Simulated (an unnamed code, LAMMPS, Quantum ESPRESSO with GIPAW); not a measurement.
# Si7Al6BaO24: predicting 27Al and 29Si parameters site by site

The model is an aluminosilicate glass of 38 atoms, Si7Al6BaO24, relaxed by DFT.

```xyz
38
Lattice="8.1566 -0.2220 0.1453 -0.2220 8.4011 -0.2869 0.1453 -0.2869 8.1916" Properties=species:S:1:pos:R:3 pbc="T T T"
Si   -0.1891    7.5864    6.4681
Si    5.7580    2.7106    5.9966
Si    0.2469    3.7561    1.3845
Si    3.9845    6.4094    3.7223
Si    6.8992    7.6548    3.7554
Si    0.0739    4.5034    6.6139
Si    4.4807    1.9340    0.3870
Al    3.2262    4.7848    1.2151
Al    2.5278    7.3891    7.8965
Al    3.2621    4.8550    6.3703
Al    1.2241    6.6066    2.4347
Al    6.2742    2.0083    3.0397
Al    0.1995    0.6883    1.2409
Ba    2.9917    1.0516    5.3153
O     3.6013    0.6762   -0.1929
O     7.4373    0.5370    2.9808
O     1.4824    4.8715    1.8671
O     7.5678   -0.3397    8.2115
O     5.7465    1.8476    7.3800
O     5.2987    7.4061    3.6587
O     1.4613    7.7074    6.4943
O     3.7777    6.1119    5.2930
O     5.1167    1.6061    1.8250
O     7.2390    3.3593    5.8509
O     4.1332    5.2193    2.6328
O     1.6127    4.2507    6.1540
O     2.6165    7.2634    3.3101
O     3.5749    3.2873    0.4784
O     4.3789    3.5713    6.0048
O     7.2558    3.4012    2.6522
O     5.5539    1.8131    4.6341
O     7.6302    5.7798    6.5195
O     1.2397    7.7950    1.0869
O     0.8911    2.2883    1.1228
O    -0.2933    4.4505    0.0084
O     7.6438   -0.2806    5.5311
O     3.2322    5.7113    8.0162
O     7.8061    6.4288    3.2587
```

Atoms are numbered through the whole cell, in this order.

```
atom  surroundings                                   further  mean bond (Å)  bridge angle (°)
 Si1            Q4                           next 2 Al, 2 Si          1.636               133
 Si2            Q4                           next 2 Al, 2 Si          1.631               140
 Si3            Q4  next 4 Al, 1 Si (an anion bridges three)          1.650               136
 Si4            Q4                           next 3 Al, 1 Si          1.637               138
 Si5            Q4  next 3 Al, 2 Si (an anion bridges three)          1.642               140
 Si6            Q4                           next 1 Al, 3 Si          1.631               143
 Si7            Q4                           next 3 Al, 1 Si          1.633               146
 Al8         Al[4]  next 3 Al, 3 Si (an anion bridges three)          1.789               142
 Al9         Al[4]  next 4 Al, 2 Si (an anion bridges three)          1.785               140
Al10         Al[4]  next 2 Al, 3 Si (an anion bridges three)          1.775               148
Al11         Al[4]  next 3 Al, 3 Si (an anion bridges three)          1.782               128
Al12         Al[4]  next 1 Al, 4 Si (an anion bridges three)          1.777               135
Al13         Al[4]  next 3 Al, 3 Si (an anion bridges three)          1.784               128
```

**Question.** What NMR parameters does DFT with PBE give for these sites (GIPAW shieldings, PAW field gradients)?

Reference lines, from the same functional and files: 27Al: δ = (560.1 − σ) / 0.902, zero at aqueous Al3+, fitted to 7 measured sites in Al2O3, Al2PO4(OH)3, Al2SiO5, AlOOH, AlPO4 and Na2Al2B2O7, with a scatter of 4.0 ppm (standard error over the points kept); 29Si: δ = (307.6 − σ) / 1.246, zero at TMS, fitted to 11 measured sites in Al2Si2O5(OH)4, Al2SiO5, BaSiO3, Li2Si2O5, LiAlSi2O6, Mg3Si4O10(OH)2, Na2Si2O5, SiO2 and SrLi2SiO4 and others, with a scatter of 1.4 ppm (standard error over the points kept). Those crystals were relaxed in atoms and cell by the unnamed code on the PAW set used for this model (soft_1). The σ that goes into the lines is σ_iso plus the shape term of a spherical sample, 7.2 ppm here. The silicon line rests on four-coordinate oxides alone. Of the shifts, some of 27Al (fitted from 12.6 to 70.3 ppm) lie beyond the fitted range, where the error can exceed the scatter.

σ_iso holds no macroscopic shape term. C_Q is for 27Al.

```csv
atom,σ_iso (ppm),span (ppm),δ_iso (ppm),C_Q (MHz),η_Q
Si1,416.3,61.8,-93.0,-,-
Si2,416.9,17.5,-93.5,-,-
Si3,413.7,72.1,-90.9,-,-
Si4,414.3,67.1,-91.4,-,-
Si5,420.2,55.7,-96.2,-,-
Si6,425.8,45.5,-100.7,-,-
Si7,419.6,51.6,-95.7,-,-
Al8,494.7,81.6,64.4,-11.00,0.95
Al9,493.3,44.6,66.0,-6.86,0.61
Al10,499.8,27.6,58.8,7.39,0.60
Al11,487.5,50.6,72.4,-9.29,0.08
Al12,494.9,68.6,64.2,11.29,0.24
Al13,489.1,51.9,70.6,-9.49,0.76
```

Over the 6 sites of class Al[4], δ_iso falls with the mean bridging angle, by 0.59 ppm for each degree (correlation -0.94; few points, so a rough guide). The shares of structural units belong to this one small cell, cooled at 50 K/ps, and are not those of a real glass; strain and the lack of motion tend to raise C_Q of tetrahedral and modifier sites. In tests on four oxide crystals this set-up gave field gradients 4 to 9 % above those of a second PAW code at oxygen, and 6 % below at Al in corundum. Spin-orbit coupling is missing, which matters for the heavy atoms and their light neighbours. The response used a single k-point, (¼, ¼, ¼). In tests on three oxide cells of about 25 atoms that left errors of 1 to 3.5 ppm on Si and Al, under 1 ppm on B, Li and H and 5 to 12 ppm on O (r.m.s., against a shifted 2×2×2 mesh); other nuclei were not tested. Spans missed by up to 10 ppm on Si and Al and by tens of ppm on O, so none are given for anions.

Wall times in the study that this comes from, which may hold more runs than are used here (PBE, BaAl6Si7O24, 38 atoms), on shared hosts:

| program | run | k-mesh | cutoff | hardware | wall time |
| --- | --- | --- | --- | --- | --- |
| unnamed code | SCF and fields at the nuclei | 2×2×2 | 420 eV | 4 threads of Arm Neoverse V1 | 23 s |

Each time is that of one step. Some steps read the files of earlier runs, which need not all be listed here.

[Logs are printed without paths, hosts, clocks, repeated set-up lines and the standing remarks that a program may print on its own settings, such as how far it seeks lower states.]

[Hosts, paths, dates, database ids (printed as entryN), source tags and the programs' standing remarks are cut or masked in the printed files.]

[Where a shifted k mesh is named, it is that of the shielding runs; field gradients and relaxations by the unnamed code can have run on the unshifted mesh.]

[This study's Quantum ESPRESSO runs used a patched development version (8.0dev).]
